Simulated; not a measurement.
## The perfect zigzag graphene nanoribbon (N = 8, H edges)

What gap, if any, does the zigzag graphene nanoribbon (N = 8, H edges) have, and how does it change with the functional and under strain?

Main program and level: unnamed code; DFT PBE, plane waves, PAW; relaxation of a wire's period, in the first sound run; inputs show where later runs differ.

### Step 1. Starting point

The cell holds 18 atoms: 2 H and 16 C. Cell: a = 24.760 Å, b = 7.000 Å, c = 2.460 Å, α = 90.0°, β = 90.0°, γ = 90.0°. Vacuum lies along a and b. The structure's axis is c.

### Step 2. Relaxation of atoms and period

Band widths follow the bond lengths, so the wire is relaxed first. The atoms and the third cell vector are free; the box across stays fixed as vacuum. Moments are seeded so that a magnetic state can form if it lies lower. A Fermi-Dirac smearing is set since the result may be a metal. The pressure printed is a third of the stress's trace over the whole box, vacuum included; only the stress along the axis is relaxed.

input.yaml

```yaml
crystal:
  lattice:
    - [24.76, 0.0, 0.0]
    - [0.0, 7.0, 0.0]
    - [0.0, 0.0, 2.4595121467]
  atoms:
    - { symbol: H, position: [0.141357027, 0.5, 0.0] }
    - { symbol: C, position: [0.18457189, 0.5, 0.0], spin: 0.5 }
    - { symbol: C, position: [0.299273021, 0.5, 0.0] }
    - { symbol: C, position: [0.356623586, 0.5, 0.0] }
    - { symbol: C, position: [0.471324717, 0.5, 0.0] }
    - { symbol: C, position: [0.528675283, 0.5, 0.0] }
    - { symbol: C, position: [0.643376414, 0.5, 0.0] }
    - { symbol: C, position: [0.700726979, 0.5, 0.0] }
    - { symbol: C, position: [0.81542811, 0.5, 0.0], spin: 0.5 }
    - { symbol: H, position: [0.858642973, 0.5, 0.0] }
    - { symbol: C, position: [0.213247173, 0.5, 0.5] }
    - { symbol: C, position: [0.270597738, 0.5, 0.5] }
    - { symbol: C, position: [0.385298869, 0.5, 0.5] }
    - { symbol: C, position: [0.442649435, 0.5, 0.5] }
    - { symbol: C, position: [0.557350565, 0.5, 0.5] }
    - { symbol: C, position: [0.614701131, 0.5, 0.5] }
    - { symbol: C, position: [0.729402262, 0.5, 0.5] }
    - { symbol: C, position: [0.786752827, 0.5, 0.5] }
magnetization:
  spin_polarized: true
kpoints:
  mp_grid: { grid: [1, 1, 33] }
scf:
  occupations: { method: fermi_dirac, width: 0.05 }
hamiltonian:
  xc: pbe
relax:
  cell: { fix: [a, b, alpha, beta, gamma] }
  max_steps: 60
```

The run is started by

```sh
$ dft run input.yaml --threads 8 --pin off --max-ram 16384MiB --backend cpu --events-out ev --progress --plain --runs-dir out
```

Numbers of over 12 decimals in the logs are rounded to 6 here.

The program printed:

```text
Engine: dft, x86_64-unknown-linux-gnu
Pseudopotentials: kind: paw
Pseudopotential: H, paw, valence charge 1, recommended cutoff 420 eV (normal), H.paw
Pseudopotential: C, paw, valence charge 4, recommended cutoff 420 eV (normal), C.paw
Functional definition: PBE
  parameter kappa = 0.804
  parameter beta = 0.066725
  exchange = pbe_x(kappa = kappa, mu = beta*pi^2/3)
  correlation = pbe_c(beta = beta)
Crystal: 18 atoms, lattice volume = 426.283 Å³
Basis set: ecut = 420 eV, 8293 PW (Γ), exchange–correlation on 360×96×36 points (8 copies of the dense FFT grid, shifted against one another)
Bands: 52, of which v1, the nominal top of the filled ones, is band 33 counted from 1 (32 counted from 0)
Symmetry: 8 space group operations
Space group: Pmmm (ITA 47), of the structure as read, at distance tolerance 7.5e-5 Å
Magnetic group: BNS 47.249 (UNI 347), of the structure as read, at distance tolerance 7.5e-5 Å
k-points: 17 of 33
Non-local potential: H, projectors of the file, l = 0: 2, l = 1: 1
Non-local potential: C, projectors of the file, l = 0: 2, l = 1: 2, l = 2: 1
PAW form: soft (Blöchl's): semilocal exchange-correlation on the pseudo side does not see the compensation charge
PAW one-centre angular grid: H, 110 points (default); XC on 64 Gauss nodes
PAW one-centre angular grid: C, 110 points (default); XC on 64 Gauss nodes
Initial density: superposition of atomic densities (neutral atoms: chi_scale 0, normalization atom)
Starting moments: Σ|m| = 1 μB on 2 of 18 sites
Initial wavefunctions: pseudopotential atomic-orbital guess
Functional: x = pbe(κ = 0.804, μ = 0.219515), c = pbe(β = 0.066725)
SCF iter   1: F=—  HF=-4056.615889 eV  |F-HF|=—  |Δ(HF+E_count)|=         —  Δρ=4.12e-2 (↑3.85e-2 ↓4.12e-2)  dr2=2.57e1  dr2_m=6.71e-2  M=0.491 μB ∫|m|=0.664 μB  β_m=0.30  ethr=3.10e-3  ⟨swp⟩=10.6  Hψ=10240  notcnv=0  defer=139
preconditioner: auto → Resta (q_TF=auto, 1.999 Å⁻¹)  ε∞=1.8  [insulator: Δε(μ)=0.160 eV  Ē_g=16.305 eV  σ=0.050 eV  W_gap=0.66  n_scr=58 (ndim 8)  ℏωp=14.6 eV  f_vac=0.533  D(μ)=0.62/eV (n_scr^D=4)  ε∞_Penn≈1.8  vacuum switching on, ρ_ref=1.9e-2 e/Å³]
spin=Collinear: Resta preconditioning applied to the charge; magnetization (m = ρ↑ − ρ↓) channel mixes plain (no charge-response kernel on spin).
SCF iter   2: F=—  HF=-4050.328701 eV  |F-HF|=—  |Δ(HF+E_count)|=    6.29e0  Δρ=2.69e-2 (↑2.50e-2 ↓2.69e-2)  dr2=1.05e1  dr2_m=3.56e-2  M=0.494 μB ∫|m|=0.677 μB  β_m=0.30  ethr=3.10e-3  ⟨swp⟩=3.0  Hψ=3560  notcnv=0  defer=387
SCF iter   3: F=—  HF=-4046.308383 eV  |F-HF|=—  |Δ(HF+E_count)|=    4.02e0  Δρ=5.86e-3 (↑5.86e-3 ↓5.32e-3)  dr2=2.54e-1  dr2_m=2.00e-2  M=0.493 μB ∫|m|=0.678 μB  β_m=0.30  ethr=3.10e-3  ⟨swp⟩=5.1  Hψ=4000  notcnv=0  defer=389
SCF iter   4: F=—  HF=-4046.285373 eV  |F-HF|=—  |Δ(HF+E_count)|=   2.30e-2  Δρ=2.65e-3 (↑2.24e-3 ↓2.65e-3)  dr2=4.26e-2  dr2_m=1.05e-2  M=0.502 μB ∫|m|=0.699 μB  β_m=1.00  ethr=3.84e-4  ⟨swp⟩=3.8  Hψ=3138  notcnv=0  defer=396
SCF iter   5: F=—  HF=-4046.296383 eV  |F-HF|=—  |Δ(HF+E_count)|=   1.10e-2  Δρ=9.64e-4 (↑9.61e-4 ↓9.64e-4)  dr2=8.70e-3  dr2_m=4.50e-4  M=0.509 μB ∫|m|=0.745 μB  β_m=0.30  ethr=6.45e-5  ⟨swp⟩=3.4  Hψ=2731  notcnv=0  defer=395
SCF iter   6: F=—  HF=-4046.298073 eV  |F-HF|=—  |Δ(HF+E_count)|=   1.69e-3  Δρ=6.36e-4 (↑5.99e-4 ↓6.36e-4)  dr2=3.05e-3  dr2_m=3.37e-4  M=0.512 μB ∫|m|=0.756 μB  β_m=1.00  ethr=1.32e-5  ⟨swp⟩=1.1  Hψ=1498  notcnv=0  defer=395
SCF iter   7: F=—  HF=-4046.299555 eV  |F-HF|=—  |Δ(HF+E_count)|=   1.48e-3  Δρ=1.90e-4 (↑1.90e-4 ↓1.71e-4)  dr2=1.59e-4  dr2_m=6.96e-5  M=0.516 μB ∫|m|=0.783 μB  β_m=1.00  ethr=4.63e-6  ⟨swp⟩=2.6  Hψ=2546  notcnv=0  defer=395
SCF iter   8: F=—  HF=-4046.299818 eV  |F-HF|=—  |Δ(HF+E_count)|=   2.63e-4  Δρ=9.57e-5 (↑9.57e-5 ↓8.88e-5)  dr2=3.35e-5  dr2_m=1.96e-5  M=0.519 μB ∫|m|=0.798 μB  β_m=1.00  ethr=2.42e-7  ⟨swp⟩=2.0  Hψ=2549  notcnv=0  defer=395
SCF iter   9: F=—  HF=-4046.299948 eV  |F-HF|=—  |Δ(HF+E_count)|=   1.30e-4  Δρ=4.52e-5 (↑4.42e-5 ↓4.52e-5)  dr2=5.58e-6  dr2_m=5.43e-6  M=0.520 μB ∫|m|=0.806 μB  β_m=1.00  ethr=5.08e-8  ⟨swp⟩=2.0  Hψ=2733  notcnv=0  defer=395
SCF iter  10: F=—  HF=-4046.299988 eV  |F-HF|=—  |Δ(HF+E_count)|=   4.02e-5  Δρ=2.05e-5 (↑2.02e-5 ↓2.05e-5)  dr2=1.78e-7  dr2_m=1.55e-6  M=0.520 μB ∫|m|=0.811 μB  β_m=0.30  ethr=8.45e-9  ⟨swp⟩=2.0  Hψ=2501  notcnv=0  defer=395
Mixer restart at iter 10: flushing history
spin-set hold released at iteration 10 (site moments contracting): the magnetisation degrees of freedom join the quasi-Newton model from the next iteration; the mixer history was flushed
SCF iter  11: F=—  HF=-4046.300011 eV  |F-HF|=—  |Δ(HF+E_count)|=   2.27e-5  Δρ=1.78e-5 (↑1.78e-5 ↓1.78e-5)  dr2=7.70e-8  dr2_m=1.21e-6  M=0.520 μB ∫|m|=0.812 μB  β_m=0.65  ethr=2.70e-10  ⟨swp⟩=2.5  Hψ=2843  notcnv=0  defer=395
SCF iter  12: F=—  HF=-4046.300035 eV  |F-HF|=—  |Δ(HF+E_count)|=   2.43e-5  Δρ=8.40e-6 (↑7.88e-6 ↓8.40e-6)  dr2=3.85e-8  dr2_m=2.57e-7  M=0.521 μB ∫|m|=0.815 μB  β_m=0.82  ethr=1.17e-10  ⟨swp⟩=5.0  Hψ=6068  notcnv=0
SCF iter  13: F=—  HF=-4046.300036 eV  |F-HF|=—  |Δ(HF+E_count)|=   5.06e-7  Δρ=4.94e-6 (↑4.94e-6 ↓3.50e-6)  dr2=5.15e-7  dr2_m=5.01e-8  M=0.521 μB ∫|m|=0.816 μB  β_m=0.72  ethr=5.83e-11  ⟨swp⟩=4.3  Hψ=5241  notcnv=0
SCF iter  14: F=—  HF=-4046.300036 eV  |F-HF|=—  |Δ(HF+E_count)|=   4.72e-8  Δρ=2.41e-6 (↑1.64e-6 ↓2.41e-6)  dr2=3.10e-7  dr2_m=9.63e-9  M=0.521 μB ∫|m|=0.817 μB  β_m=0.54  ethr=5.83e-11  ⟨swp⟩=3.0  Hψ=3129  notcnv=0  defer=395
SCF iter  15: F=—  HF=-4046.300036 eV  |F-HF|=—  |Δ(HF+E_count)|=   2.84e-8  Δρ=9.39e-7 (↑7.95e-7 ↓9.39e-7)  dr2=1.04e-8  dr2_m=2.22e-9  M=0.521 μB ∫|m|=0.817 μB  β_m=0.50  ethr=5.83e-11  ⟨swp⟩=2.0  Hψ=5436  notcnv=0
SCF iter  16: F=-4046.300036 eV  HF=-4046.300036 eV  |F-HF|=1.07e-10  |Δ(HF+E_count)|=   2.75e-9  Δρ=2.71e-7 (↑2.16e-7 ↓2.71e-7)  dr2=4.17e-10  dr2_m=1.92e-10  M=0.521 μB ∫|m|=0.817 μB  ethr=1.58e-11  ⟨swp⟩=3.0  Hψ=4132  notcnv=0
SCF 1 converged in 16 iterations: F = -4046.300036 eV  dr2 = 4.17e-10
  greatest PAW one-centre occupation: 0.678 electrons in one spin orbital (limit 2), on the C atom at site 8 (counted from 0), in its partial waves of l = 0
relax step   1: F+E_penalty+E_count = -4046.30003587 eV  Δ(F+E_penalty+E_count) = +0.000e0 eV  max|allowed force component| = 1.625e0 eV/Å  Δτ_max = 0.0000 Å  P = +0.767 GPa  Ω = 426.283 Å³  fix = [a, b, alpha, beta, gamma]  reactions: a +1.776, b +0.111 GPa  (16 SCF iters, dr2 threshold 1.00e-7 eV, accepted)
Crystal: 18 atoms, lattice volume = 426.954 Å³
[...]
SCF iter   1: F=—  HF=-4046.362677 eV  |F-HF|=—  |Δ(HF+E_count)|=         —  Δρ=7.90e-6 (↑7.83e-6 ↓7.90e-6)  dr2=4.49e-8  dr2_m=8.33e-11  M=0.502 μB ∫|m|=0.789 μB  β_m=0.30  ethr=2.01e-7  ⟨swp⟩=9.6  Hψ=19163  notcnv=0  defer=45
eigensolver tolerance schedule: the retry pair's looser diagonalisation over-reported the residual by 2959.49 of it (diagonalisation noise at 0.24 of the residual, at the tolerance the schedule requests for it); recorded, not acted on — ethr = c·dr2/N_el stays at c = 1.0e-1
preconditioner: auto → Resta (q_TF=auto, 1.999 Å⁻¹)  ε∞=2.0  [insulator: Δε(μ)=0.134 eV  Ē_g=14.302 eV  σ=0.050 eV  W_gap=0.58  n_scr=58 (ndim 8)  ℏωp=14.6 eV  f_vac=0.589  D(μ)=0.57/eV (n_scr^D=2)  ε∞_Penn≈2.0  vacuum switching on, ρ_ref=1.5e-2 e/Å³]
spin=Collinear: Resta preconditioning applied to the charge; magnetization (m = ρ↑ − ρ↓) channel mixes plain (no charge-response kernel on spin).
SCF iter   2: F=—  HF=-4046.362774 eV  |F-HF|=—  |Δ(HF+E_count)|=   9.68e-5  Δρ=5.53e-6 (↑5.48e-6 ↓5.53e-6)  dr2=2.06e-8  dr2_m=4.32e-11  M=0.502 μB ∫|m|=0.789 μB  β_m=0.60  ethr=6.80e-11  ⟨swp⟩=3.1  Hψ=3833  notcnv=0  defer=35
SCF iter   3: F=—  HF=-4046.362862 eV  |F-HF|=—  |Δ(HF+E_count)|=   8.85e-5  Δρ=7.36e-7 (↑7.36e-7 ↓7.29e-7)  dr2=3.24e-9  dr2_m=7.36e-12  M=0.502 μB ∫|m|=0.789 μB  β_m=0.54  ethr=3.12e-11  ⟨swp⟩=2.8  Hψ=2927  notcnv=0  defer=35
SCF iter   4: F=—  HF=-4046.362869 eV  |F-HF|=—  |Δ(HF+E_count)|=   6.75e-6  Δρ=2.36e-7 (↑2.36e-7 ↓2.26e-7)  dr2=4.38e-10  dr2_m=4.57e-12  M=0.502 μB ∫|m|=0.789 μB  β_m=0.59  ethr=4.90e-12  ⟨swp⟩=2.9  Hψ=2935  notcnv=0  defer=35
iter 5 met the thresholds in force, and the SCF goes on: an eigenvalue changes by 0.26 meV, over its tolerance of 0.05 meV (output.eigenvalues, Limitations)
SCF iter   5: F=-4046.362869 eV  HF=-4046.362869 eV  |F-HF|=2.67e-9  |Δ(HF+E_count)|=   6.71e-8  Δρ=1.10e-7 (↑1.10e-7 ↓1.01e-7)  dr2=1.73e-10  dr2_m=1.69e-12  M=0.502 μB ∫|m|=0.789 μB  β_m=0.68  ethr=1.00e-12  ⟨swp⟩=4.0  Hψ=4931  notcnv=0
SCF iter   6: F=-4046.362869 eV  HF=-4046.362869 eV  |F-HF|=5.88e-10  |Δ(HF+E_count)|=   2.05e-9  Δρ=5.38e-8 (↑4.40e-8 ↓5.38e-8)  dr2=3.17e-10  dr2_m=8.21e-13  M=0.502 μB ∫|m|=0.789 μB  β_m=0.50  ethr=1.00e-12  ⟨swp⟩=2.1  Hψ=2409  notcnv=0  defer=38
SCF iter   7: F=-4046.362869 eV  HF=-4046.362869 eV  |F-HF|=3.69e-9  |Δ(HF+E_count)|=   2.87e-9  Δρ=1.66e-8 (↑1.66e-8 ↓1.66e-8)  dr2=1.92e-12  dr2_m=3.50e-13  M=0.502 μB ∫|m|=0.789 μB  ethr=1.00e-12  ⟨swp⟩=2.3  Hψ=5068  notcnv=0
SCF 6 converged in 7 iterations: F = -4046.362869 eV  dr2 = 1.92e-12
relax step   6: F+E_penalty+E_count = -4046.36286901 eV  Δ(F+E_penalty+E_count) = -7.742e-4 eV  max|allowed force component| = 2.084e-3 eV/Å  Δτ_max = 0.0000 Å  P = +0.041 GPa  Ω = 427.093 Å³  fix = [a, b, alpha, beta, gamma]  reactions: a -0.002, b +0.127 GPa  stress off target by 1.77e-3 GPa on what of the cell is left free  SCF on the basis re-selected at this cell (its energy is not comparable with the rows above)  (7 SCF iters)
basis re-selected at this cell: Δ(F+E_penalty+E_count) = -7.742e-4 eV, ΔP = +0.003 GPa vs the last step (what re-selecting the basis moved, of the pressure what is left beyond the Pulay correction that the steps carried, after the strain that the cell walked since its last selection, with what the two solves' SCF thresholds leave and, on support functions, any second-order correction that the steps lacked; it is no m [...]
SCF converged after 7 iterations
an eigenvalue changed by more than its tolerance at an iteration that met the thresholds in force, so the SCF went on 1 time: the last check found none over its tolerance
Magnetization: 0.5019 μB (33.2509 up, 32.7491 down)
Absolute magnetization: 0.7890 μB (∫|ρ↑−ρ↓|, with the PAW one-centre terms)
Spin contamination: 0.0102 ħ² per cell (⟨S²⟩ above its minimum at these occupations)
Per-site moments (μB) at R_I (Å): [(-0.00203642, 0.450520), (0.052914, 0.450520), (-0.00969762, 0.585950), (0.00742157, 0.586563), (-0.00120268, 0.586711), (-0.00120268, 0.586711), (0.00742157, 0.586563), (-0.00969762, 0.585950), (0.052914, 0.450520), (-0.00203642, 0.450520), (-0.021554, 0.580811), (0.025555, 0.585950), (-0.00418901, 0.586563), (0.00169483, 0.586711), (0.00169483, 0.586711), (-0.00418901, 0.586563), (0.025555, 0.585950), (-0.021554, 0.580811)]
Free energy (F): -4046.362869 eV
Harris-Foulkes:  -4046.362869 eV  (|F-HF|=3.69e-9)
Internal energy: -4046.357490 eV  (E = F + TS)
E sigma→0 (E₀):  -4046.360179 eV
Entropy (-TS):   -0.005379 eV (-0.299 meV/atom)
Fermi energy:    -0.273359 eV
--- Per-component energies (eV) ---
  E_band       = -610.393109
  E_kinetic    = 1478.856201
  E_local      = -15064.074841  (includes V_loc(G=0)·N_el)
  E_nonlocal   = 440.202528
  E_hartree    = 6808.372810
  E_xc         = -784.621671
  E_vxc        = -972.026397  (∫ρ·V_xc dr)
  E_paw        = -1590.502178  (= ΣΔE_a)
  E_vpaw       = -110.093599  (= ΣTr[D̂ρ^β])
  E_aug_tail   = -0.002623  (compensation charges beyond the density's cutoff)
  E_ewald      = 4665.412284
  E_smearing   = -0.005379  (= −TS)
  E_closure    = -0.000000  (closes the sum)
  Σ components = -4046.362869   (vs F -4046.362869, Δ=0.00e0)
--- Forces (eV/Å), atoms counted from 1 ---
  atom   1  H      0.00208385     0.00000000    -0.00000000
  atom   2  C     -0.00096334     0.00000000     0.00000000
  atom   3  C      0.00130724     0.00000000    -0.00000000
  atom   4  C     -0.00145883     0.00000000     0.00000000
  atom   5  C      0.00161917     0.00000000    -0.00000000
  atom   6  C     -0.00161917    -0.00000000     0.00000000
  atom   7  C      0.00145883    -0.00000000    -0.00000000
  atom   8  C     -0.00130724     0.00000000     0.00000000
  atom   9  C      0.00096334    -0.00000000    -0.00000000
  atom  10  H     -0.00208385    -0.00000000     0.00000000
  atom  11  C     -0.00132276    -0.00000000     0.00000000
  atom  12  C     -0.00070993     0.00000000     0.00000000
  atom  13  C      0.00192646     0.00000000    -0.00000000
  atom  14  C     -0.00164046     0.00000000     0.00000000
  atom  15  C      0.00164046    -0.00000000    -0.00000000
  atom  16  C     -0.00192646    -0.00000000     0.00000000
  atom  17  C      0.00070993    -0.00000000    -0.00000000
  atom  18  C      0.00132276     0.00000000    -0.00000000
  max |Σ_I F_I| component: 2.17e-19 eV/Å
--- Stress (GPa, compression-positive) ---
       -0.001833      -0.000000       0.000000
       -0.000000       0.127235       0.000000
        0.000000       0.000000      -0.001771
  P = ⅓ Tr σ = 0.0412 GPa (0.412 kbar)
--- Relaxed structure (5 steps of the walk, 5 accepted, 1 SCFs on fresh bases) ---
  F+E_penalty+E_count = -4046.36286901 eV   max|allowed force component| = 2.084e-3 eV/Å   (the final SCF, on the basis selected at the relaxed cell)
  cell:  # Å, volume = 427.0926 Å³
    - [24.76, 0, 0]
    - [0, 7.0, 0]
    - [0, 0, 2.464185]
  atoms:
    - { symbol: H, position: [0.139917, 0.5, 8.047085405013598e-19] }
    - { symbol: C, position: [0.184027, 0.5, 3.043228941611219e-19] }
    - { symbol: C, position: [0.298362, 0.5, 5.09304831846041e-19] }
    - { symbol: C, position: [0.356134, 0.5, 2.73701926255681e-19] }
    - { symbol: C, position: [0.471176, 0.5, 0] }
    - { symbol: C, position: [0.528824, 0.5, 0] }
    - { symbol: C, position: [0.643866, 0.5, -2.73701926255681e-19] }
    - { symbol: C, position: [0.701638, 0.5, -5.09304831846041e-19] }
    - { symbol: C, position: [0.815973, 0.5, -3.0432289416112184e-19] }
    - { symbol: H, position: [0.860083, 0.5, -8.047085405013598e-19] }
    - { symbol: C, position: [0.211553, 0.5, 0.5] }
    - { symbol: C, position: [0.269811, 0.5, 0.5] }
    - { symbol: C, position: [0.384805, 0.5, 0.5] }
    - { symbol: C, position: [0.442476, 0.5, 0.5] }
    - { symbol: C, position: [0.557524, 0.5, 0.5] }
    - { symbol: C, position: [0.615195, 0.5, 0.5] }
    - { symbol: C, position: [0.730189, 0.5, 0.5] }
    - { symbol: C, position: [0.788447, 0.5, 0.5] }
```

The job ended after 48 s (8 threads of Intel Xeon Platinum 8488C (Sapphire Rapids), shared host; peak memory 1.8 GiB).

The steps of the relaxation:

| step | energy less that of the first step (eV) | largest force component (eV/Å) | pressure (GPa) | volume (Å³) |
| --- | --- | --- | --- | --- |
| 1 | 0.0000 | 1.6251 | 0.77 | 426.28 |
| 2 | -0.0499 | 0.7449 | 0.26 | 426.95 |
| 3 | -0.0621 | 0.0298 | 0.10 | 426.92 |
| 4 | -0.0620 | 0.0073 | 0.01 | 427.16 |
| 5 | -0.0621 | 0.0020 | 0.04 | 427.09 |
| 6* | -0.0628 | 0.0021 | 0.04 | 427.09 |

Relaxation steps marked * repeat the geometry before them on a plane-wave basis chosen anew for their cell, so energy and pressure can jump there.

Forces are held to the 8 operations that the run works with; a distortion that breaks them can't arise in this run.

| cell as run | before | after | change |
| --- | --- | --- | --- |
| c (Å) | 2.460 | 2.464 | +0.2 % |

The atoms that moved most (Å, along periodic axes as changes of fractional coordinates times the final cell, across vacuum about the mean position):

| atom | dx | dy | dz | length |
| --- | --- | --- | --- | --- |
| C18 | 0.042 | 0.000 | 0.000 | 0.042 |
| C11 | -0.042 | 0.000 | 0.000 | 0.042 |
| H10 | 0.036 | 0.000 | 0.000 | 0.036 |
| H1 | -0.036 | 0.000 | 0.000 | 0.036 |
| C3 | -0.023 | 0.000 | 0.000 | 0.023 |
| C8 | 0.023 | 0.000 | 0.000 | 0.023 |
| C17 | 0.019 | 0.000 | 0.000 | 0.019 |
| C12 | -0.019 | 0.000 | 0.000 | 0.019 |

Numbers from this step:

* energy at zero smearing: -4046.3602 eV
* total moment: 0.5019 μB
* absolute moment: 0.7890 μB
* cell length along the wire: 2.464 Å

The cell's length comes to 2.464 Å with an absolute moment of 0.79 μB a cell.

(Continued in part 2 of 4.)

[Logs are printed without paths, hosts, clocks, repeated set-up lines and the standing remarks that a program may print on its own settings, such as how far it seeks lower states.]

[Hosts, paths, dates, database ids (printed as entryN), source tags and the programs' standing remarks are cut or masked in the printed files.]
